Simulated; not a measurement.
# Graphene with a substitutional N in every 18 sites: bands and core levels, part 4 of 6

What would XPS and angle-resolved spectra of graphene with a substitutional N in every 18 sites look like?

DFT, PBEsol, plane-wave PAW, default files, scalar-relativistic (the session's first sound run).

So far, work function, upper face (eV): step 2 (the plain sheet) 4.34; step 3 (relaxing the atoms) 3.48.

In doubt: the core-hole state may not be the lowest (step 5), which bears on core levels.

## Step 4: Bands, DOS and potential (continued)

From the Fermi level. Table of planar mean, electrostatic potential by z:

```
z (Å)  planar mean, electrostatic potential (eV)
 0.00                                       3.48
 0.44                                       3.48
 0.73                                       3.48
 1.17                                       3.48
 1.46                                       3.48
 1.90                                       3.48
 2.20                                       3.48
 2.64                                       3.48
 3.08                                       3.48
 3.37                                       3.48
 3.81                                       3.47
 4.10                                       3.47
 4.54                                       3.46
 4.83                                       3.44
 5.27                                       3.31
 5.71                                       2.69
 6.00                                       1.28
 6.44                                      -7.08
 6.74                                      -21.5
 7.18                                      -27.0
 7.47                                      -13.5
 7.91                                    -0.0666
 8.20                                       2.21
 8.64                                       3.21
 9.08                                       3.42
 9.37                                       3.46
 9.81                                       3.47
10.10                                       3.47
10.54                                       3.48
10.84                                       3.48
11.28                                       3.48
11.72                                       3.48
12.01                                       3.48
12.45                                       3.48
12.74                                       3.48
13.18                                       3.48
13.47                                       3.48
13.91                                       3.48
```

The intensity has structure finer than the step of the table below, so its rows give means over 1 eV, whole bins alone (the curve runs from -24.3 to 1.43 eV). Peaks (eV: height): N K -13.2: 30.6, -10.2: 35.6, -8.6: 98.5, -5.7: 24.9; N K, E along x -13.9: 39.2, -13.2: 45.8, -11.4: 36.8, -10.2: 52.6; N K, E along y -13.9: 39.2, -13.2: 45.8, -11.4: 36.8, -10.2: 52.6; N K, E along z -8.6: 243, -7.1: 72.7, -4.8: 58.4; C K -10.5: 44.2, -8.6: 74.1, -7.6: 99.7, -4.7: 67.7.

Shapes are the site's partial DOS without matrix elements, which overweights lines from ligand s bands. Intensity against emission energy less the core level's binding energy, zero at the Fermi level; means over each step; 7 of 8 lines; values in % of the unpolarised maximum:

```
emission energy less the core level's binding energy (eV)     N K  N K, E along x  N K, E along y  N K, E along z    C K  C K, E along x  C K, E along y
                                                      -23  0.0629          0.0808          0.0808          0.0273   1.01            1.50            1.50
                                                      -22  0.0900           0.119           0.119          0.0311   4.72            7.07            7.06
                                                      -21   0.157           0.218           0.218          0.0359  0.225           0.319           0.318
                                                      -20    2.62            3.91            3.91          0.0418   3.18            4.75            4.75
                                                      -19    5.67            8.48            8.47          0.0494   7.82            11.7            11.7
                                                      -18    10.8            16.2            16.2          0.0593   12.6            18.9            18.9
                                                      -17    9.08            13.6            13.6          0.0727   14.4            21.6            21.6
                                                      -16    14.4            21.5            21.5          0.0913   16.2            24.3            24.3
                                                      -15    11.2            16.7            16.7           0.118   14.9            22.3            22.2
                                                      -14    19.3            28.8            28.8           0.161   22.8            34.2            34.2
                                                      -13    21.0            31.4            31.4           0.232   23.2            34.7            34.7
                                                      -12    18.9            28.1            28.1           0.372   25.0            37.4            37.4
                                                      -11    22.7            33.7            33.7           0.716   31.6            47.2            47.2
                                                      -10    25.5            37.1            37.2            2.31   33.4            49.7            49.7
                                                       -9    48.8            20.7            20.7             105   54.4            62.9            62.8
                                                       -8    35.2            24.0            24.1            57.4   75.2            91.9            91.9
                                                       -7    25.1            9.17            9.19            56.9   80.7            78.1            78.1
                                                       -6    17.5            8.72            8.73            35.0   71.3            61.5            61.6
                                                       -5    18.7            5.75            5.76            44.6   62.5            43.0            43.0
                                                       -4    11.5            2.61            2.62            29.3   47.1            14.8            14.8
                                                       -3    5.78           0.174           0.174            17.0   39.6           0.620           0.621
                                                       -2    4.56          0.0989          0.0990            13.5   13.0           0.303           0.303
                                                       -1    1.40          0.0702          0.0703            4.05   4.56           0.195           0.195
                                                        0    3.80          0.0539          0.0540            10.7   8.14           0.140           0.140
```

Sums over each group's atoms; left-over states aren't shared out by site. Site centres, by row:

```
     group  element  shell  occupied states  centre of occupied part (eV)  centre up to the window's top (eV)
    centre        N     2s             1.13                        -20.28                              -18.23
    centre        N     2p            3.828                        -10.04                              -8.943
    centre        C     2s            2.716                        -16.29                              -15.97
    centre        C     2p            8.927                         -9.24                              -7.018
next shell        C     2s            8.122                        -15.48                               -15.4
next shell        C     2p            27.61                        -8.325                              -6.567
       far        C     2s            4.516                        -15.31                              -15.18
       far        C     2p            15.32                        -8.162                              -6.406
```

The spectra weight each projected shell by its atomic cross section (Dirac–Hartree–Slater) and angular factor, for linear light with the analyser at 0° from the polarisation. Broadening, on top of any smearing of the DOS itself: a Gaussian of 0.45 eV and a Lorentzian of 0.2 eV plus 0 times the binding energy (full widths), Fermi edge at 20 K. Each atom is damped by exp[−depth/(λ cos θ)], θ = 45° from the normal, λ from the universal curve. Curves are cut 10 eV under the photon energy, above any shell that the free atom's threshold puts out of reach, or at the lower edge of the window: 11.2 eV at 21.2 eV, 24.3 eV at 60 eV, 24.3 eV at 1486.7 eV and 24.3 eV at 9251.7 eV. Dipole terms alone, which is rough above 3 keV; no background, satellites or final-state effects.

How the area divides among the shells (%):

```
shell  21.2 eV  60 eV  1486.7 eV  9251.7 eV
 N 2s      0.0    2.1       11.3       13.1
 N 2p      5.8    8.7        0.9        0.1
 C 2s      1.4   25.9       83.9       86.3
 C 2p     92.8   63.3        3.9        0.5
```

Cross sections used, in Mb an electron:

```
shell  21.2 eV  60 eV  1486.7 eV  9251.7 eV
 N 2s        -   0.42     5.8e-4     2.6e-6
 N 2p      3.1   0.61     2.8e-5     2.1e-8
 C 2s     0.58   0.38     3.1e-4     1.3e-6
 C 2p      2.7   0.33     9.8e-6     6.5e-9
```

States with weight above 0.08 nearest the zero at K of the zone, within the window kept, -10.0 to 5.0 eV (levels that the program groups as degenerate share a row):

```
E (eV)  weight, total  spin
 -1.67           0.45  down
 -1.67           0.45    up
 -0.96           0.50  down
 -0.96           0.50    up
 -0.96           0.50  down
 -0.96           0.50    up
 -0.85           0.50  down
 -0.85           0.50    up
```

States with weight above 0.08 nearest the zero at Γ of the zone, within the window kept, -10.0 to 5.0 eV (levels that the program groups as degenerate share a row):

```
E (eV)  weight, total  spin
 -4.15           0.96  down
 -4.15           0.96    up
 -4.15           0.96  down
 -4.15           0.96    up
  2.50           0.99  down
  2.50           0.99    up
  3.49           0.98  down
  3.49           0.98    up
  4.01           0.97  down
  4.01           0.97    up
```

States with weight above 0.08 nearest the zero at M of the zone, within the window kept, -10.0 to 5.0 eV (levels that the program groups as degenerate share a row):

```
E (eV)  weight, total  spin
 -4.39           0.15  down
 -4.39           0.15    up
 -3.64           0.10  down
 -3.64           0.10    up
 -3.20           0.73  down
 -3.20           0.73    up
  0.30           0.61  down
  0.30           0.61    up
  1.10           0.38  down
  1.10           0.38    up
```

The largest force component on a free atom is 0.010 eV/Å, so the atoms are at rest for these settings too. The starting moments died away, so the state found is non-magnetic. At the Fermi level the DOS is 2.90 states/eV a cell, and on the broadened curves C 2p holds 91 % of the total there.

## Step 5: Core levels by total-energy differences

This step: DFT, PBEsol, plane-wave PAW, own files, scalar-relativistic.

XPS shifts tell sites apart. Each chosen atom gets a core hole in a self-consistent pass of its own.

Contents of input.yaml:

```yaml
crystal:
  lattice:
    - [7.401, 0.0, 0.0]
    - [-3.7005, 6.4094540134, 0.0]
    - [0.0, 0.0, 14.058295004]
  atoms:
    - { symbol: N_h, position: [0.1112803205, 0.2223414448, 0.4996360943], spin: 0.3 }
    - { symbol: C, position: [0.890747604, 0.112091183, 0.4996215186], spin: 0.3 }
    - { symbol: C, position: [0.5558627179, 0.4446392268, 0.4996264602] }
    - { symbol: C, position: [0.5555020865, 0.1107773662, 0.4996212804] }
    - { symbol: C, position: [0.8890031842, 0.7777946526, 0.4996201005] }
    - { symbol: C, position: [0.1108054161, 0.5543580396, 0.4996222118], spin: 0.3 }
    - { symbol: C, position: [0.8890061821, 0.4446500437, 0.4996220904] }
    - { symbol: C, position: [0.2228685412, 0.7781604299, 0.4996211415] }
    - { symbol: C, position: [0.7779631245, 0.5556991633, 0.499621223] }
    - { symbol: C_h, position: [0.5555013903, 0.7781463247, 0.4996189217] }
    - { symbol: C_h, position: [0.2215642856, 0.1120992953, 0.4996306795], spin: 0.3 }
    - { symbol: C_h, position: [0.4437662017, 0.2228369874, 0.499630416], spin: 0.3 }
    - { symbol: C, position: [0.7793073563, 0.2228560356, 0.4996208767], spin: 0.3 }
    - { symbol: C, position: [0.2215587779, 0.4429245829, 0.4996296268], spin: 0.3 }
    - { symbol: C, position: [0.4446215306, 0.8890255875, 0.4996204069] }
    - { symbol: C, position: [0.1108066059, 0.8898914448, 0.4996225458], spin: 0.3 }
    - { symbol: C, position: [0.7792935591, 0.8898817699, 0.4996176741], spin: 0.3 }
    - { symbol: C, position: [0.4437587097, 0.554338427, 0.4996310608], spin: 0.3 }
magnetization:
  spin_polarized: true
kpoints:
  mp_grid: { grid: [6, 6, 1] }
scf:
  occupations: { method: fermi_dirac, width: 0.03 }
  n_extra_bands: 14
hamiltonian:
  xc: pbesol
  pseudopotentials: { kind: paw, source: dft }
output:
  forces: true
  write_potential: true
  volumetric_format: []
  core_levels: { shells: { C_h: "1s", N_h: "1s" }, counted_from: fermi_level }
efield:
  axis: 3
  dipole_correction: true
```

The run is started by

```
> dft run input.yaml --threads 4 --pin off --max-ram 12288MiB --backend cpu --events-out ev --progress --plain --runs-dir out
```

Numbers of over 12 decimals in the logs are rounded to 6 here.

What it wrote:

```text
[...]
Crystal: 18 atoms, lattice volume = 666.874 Å³
Basis set: ecut = 870 eV, 38761 PW (Γ), exchange–correlation on 144×144×288 points (8 copies of the dense FFT grid, shifted against one another)
Bands: 51, of which v1, the nominal top of the filled ones, is band 37 counted from 1 (36 counted from 0)
Symmetry: 1 space group operations
k-points: 20 of 36 (time reversal used)
[...]
Starting moments: Σ|m| = 3 μB on 10 of 18 sites
[...]
SCF iter   1: F=—  HF=-4581.417589 eV  |F-HF|=—  |Δ(HF+E_count)|=         —  Δρ=3.41e-2 (↑2.88e-2 ↓3.41e-2)  dr2=2.37e1  dr2_m=3.47e-1  M=0.142 μB ∫|m|=0.391 μB  β_m=0.30  ethr=3.10e-3  p=-0.000 e·Å  D=-1.16e-9 V/Å  ΔV_dip=0.00 eV  dr2_dipole=1.44e-10  V_vac-E_F(+/−)=7.07/7.07 eV  ⟨swp⟩=17.8  Hψ=17692  notcnv=0  defer=43
[...]
SCF iter  15: F=-4571.337006 eV  HF=-4571.337006 eV  |F-HF|=2.43e-10  |Δ(HF+E_count)|=   5.17e-9  Δρ=8.30e-8 (↑6.45e-8 ↓8.30e-8)  dr2=1.67e-11  dr2_m=2.88e-11  M=-0.000 μB ∫|m|=0.000 μB  ethr=1.00e-12  p=0.000 e·Å  D=2.48e-6 V/Å  ΔV_dip=-0.00 eV  dr2_dipole=4.93e-18  V_vac-E_F(+/−)=3.48/3.48 eV  ⟨swp⟩=9.2  Hψ=13101  notcnv=0
SCF 1 converged in 15 iterations: F = -4571.337006 eV  dr2 = 1.67e-11
[...]
── core hole 1/4: 1s of N_h 0 ──
── 1s of N_h 0: 398.226 eV over the cell without the hole, in 11 iterations ──
── core hole 2/4: 1s of C_h 9 ──
── 1s of C_h 9: 282.376 eV over the cell without the hole, in 12 iterations ──
── core hole 3/4: 1s of C_h 10 ──
── 1s of C_h 10: 283.193 eV over the cell without the hole, in 12 iterations ──
── core hole 4/4: 1s of C_h 11 ──
── 1s of C_h 11: 282.551 eV over the cell without the hole, in 12 iterations ──
SCF converged after 15 iterations
Magnetization: -0.0000 μB (36.5000 up, 36.5000 down)
Absolute magnetization: 0.0000 μB (∫|ρ↑−ρ↓|, with the PAW one-centre terms)
[...]
Per-site moments (μB) at R_I (Å): [(9.656417821737732e-8, 0.583049), (-3.102264969881867e-7, 0.583066), (-7.587333494803344e-7, 0.586434), (-6.286761582245425e-7, 0.586289), (-7.575462553297072e-7, 0.586420), (6.42317648048759e-8, 0.586426), (-7.589143103038894e-7, 0.586413), (-6.289035128567659e-7, 0.586293), (7.760564002240245e-7, 0.587189), (-6.290403728000725e-7, 0.586309), (-3.0931715405639923e-7, 0.583049), (6.384182868157621e-8, 0.586434), (6.482945797109823e-8, 0.586413), (-3.079539044138476e-7, 0.583200), (5.935156168848056e-7, 0.586289), (6.379043366258943e-8, 0.586437), (6.470806689370006e-8, 0.586420), (6.358107684011016e-8, 0.586437)]
Free energy (F): -4571.337006 eV
[...]
Internal energy: -4571.327438 eV  (E = F + TS)
E sigma→0 (E₀):  -4571.332222 eV
Entropy (-TS):   -0.009567 eV (-0.532 meV/atom)
Fermi energy:    -0.761567 eV
Dipole field:    D = 0.000002 V/Å  (p = 0.000009 e·Å, saw-weighted, corrected)
Work function:   Φ+ = 3.4780 eV   Φ− = 3.4780 eV
[...]
--- Forces (eV/Å), atoms counted from 1 ---
  atom   1  N_h    -0.00177202     0.01018037    -0.00129195
  atom   2  C      -0.01689758    -0.01137576     0.00047821
  atom   3  C      -0.00289770    -0.00077968     0.00049650
  atom   4  C       0.00044188     0.00243027     0.00028958
  atom   5  C       0.00147819     0.00213856     0.00000474
  atom   6  C      -0.00102563     0.00229104     0.00026193
  atom   7  C       0.00229889    -0.00035772    -0.00011685
  atom   8  C      -0.00045090    -0.00204713     0.00005329
  atom   9  C      -0.00200641    -0.00087867     0.00009923
  atom  10  C_h    -0.00053533    -0.00204326     0.00056342
  atom  11  C_h     0.01744681    -0.01353466     0.00003044
  atom  12  C_h     0.00018010     0.00185461    -0.00062525
  atom  13  C      -0.00122518    -0.00367388     0.00009145
  atom  14  C       0.00446404     0.00999980     0.00028394
  atom  15  C       0.00135838    -0.00015836    -0.00009184
  atom  16  C       0.00005971     0.00025153     0.00021437
  atom  17  C      -0.00084627     0.00132659     0.00030700
  atom  18  C      -0.00007096     0.00437641    -0.00104817
  max |Σ_I F_I| component: 6.48e-8 eV/Å
--- Band table (eV; the first three rows and the last of 40) ---
  k-point 0 ↑: bands = [... 33 lower, -4.9130, -2.4321, -1.7257, -1.7256, -1.6106, 1.7446, 2.0540, 2.7367, ... 10 higher]
  k-point 1 ↑: bands = [... 33 lower, -5.0630, -2.9960, -2.5656, -1.1882, -0.8012, 1.3746, 1.8439, 2.1841, ... 10 higher]
  k-point 2 ↑: bands = [... 33 lower, -4.5338, -3.7455, -3.4565, -0.5320, 0.0200, 0.3974, 1.3781, 1.6258, ... 10 higher]
  k-point 19 ↓: bands = [... 33 lower, -4.3993, -4.2131, -3.9601, -0.4605, 0.3349, 0.7173, 0.8517, 0.9346, ... 10 higher]
--- Core levels from the Fermi level (as output.core_levels.counted_from types it; a hole's nearest image at 7.4 Å) ---
  atom         alike  shell      binding/eV   shift/eV difference/eV images/eV   SCF
  N_h 0            1     1s         398.226     +0.000       398.226         –    11
  C_h 9            1     1s         282.376     +0.000       282.376         –    12
  C_h 10           1     1s         283.193     +0.817       283.193         –    12
  C_h 11           1     1s         282.551     +0.175       282.551         –    12
  the dataset of N_h with a 1s hole: scattering error 0.001 eV; free atom: scalar-relativistic, large components
  the dataset of C_h with a 1s hole: scattering error 0.002 eV (0.002 eV in the local channel); free atom: scalar-relativistic, large components
  N_h 0 1s: seeded_moment_not_kept, stability_check_not_made
  C_h 9 1s: seeded_moment_not_kept, stability_check_not_made
  C_h 10 1s: stability_check_not_made
  C_h 11 1s: stability_check_not_made
```

Run time: 20 min. Hardware: 4 threads of Arm Neoverse V1, shared host; peak memory 4.7 GiB.

Numbers from this step:

- free energy: -4571.3370 eV
- energy at zero smearing: -4571.3322 eV
- smearing term TS: 0.009567 eV
- Fermi energy: -0.7616 eV
- work function, upper face: 3.478 eV
- work function, lower face: 3.478 eV

Each level is the free energy with the hole less that without it. The electron goes to the Fermi level, so the difference is a binding energy from E_F. The hole's nearest image is 7.4 Å away.

```
atom      region  shell  level (eV)  shift (eV)  potential at nucleus, shift (V)  j lines (eV)                                            doubts
  N1      centre     1s      398.23           -                            +0.00             -  seeded moment not kept, stability check not made
 C10         far     1s      282.38       -0.17                            -0.12             -  seeded moment not kept, stability check not made
 C11      centre     1s      283.19       +0.64                            +1.11             -                          stability check not made
 C12  next shell     1s      282.55       +0.00                            +0.00             -                          stability check not made
```

Shifts count from the last listed atom of each element. A higher potential at the nucleus binds core electrons more tightly, so that column is a rough initial-state shift.

The C 1s lines of the listed atoms alone (other atoms of the cell aren't counted), as Gaussians 0.5 eV wide, no depth weighting. Intensity against C 1s level; read off at these points:

C 1s level (eV), intensity (%) and a bar:
```
   281.40          0 
   281.60          0 
   281.80          1 
   282.00         13 ####
   282.20         52 ################
   282.40         96 #############################
   282.46        100 ##############################
   282.60         85 ##########################
   282.80         45 #############
   283.00         42 #############
   283.20         55 ################
   283.40         34 ##########
   283.60          9 ###
   283.80          1 
   284.00          0 
   284.20          0
```

No moment survives the cycle: this start ends non-magnetic.

(Continued in part 5 of 6.)

[Logs are printed without paths, hosts, clocks, repeated set-up lines and the standing remarks that a program may print on its own settings, such as how far it seeks lower states.]

[Hosts, paths, dates, database ids (printed as entryN), source tags and the programs' standing remarks are cut or masked in the printed files.]

[Maps of the electrostatic potential energy from the program leave out the sawtooth potential of an applied field or a dipole correction, so their vacuum need not be flat; work functions include it.]
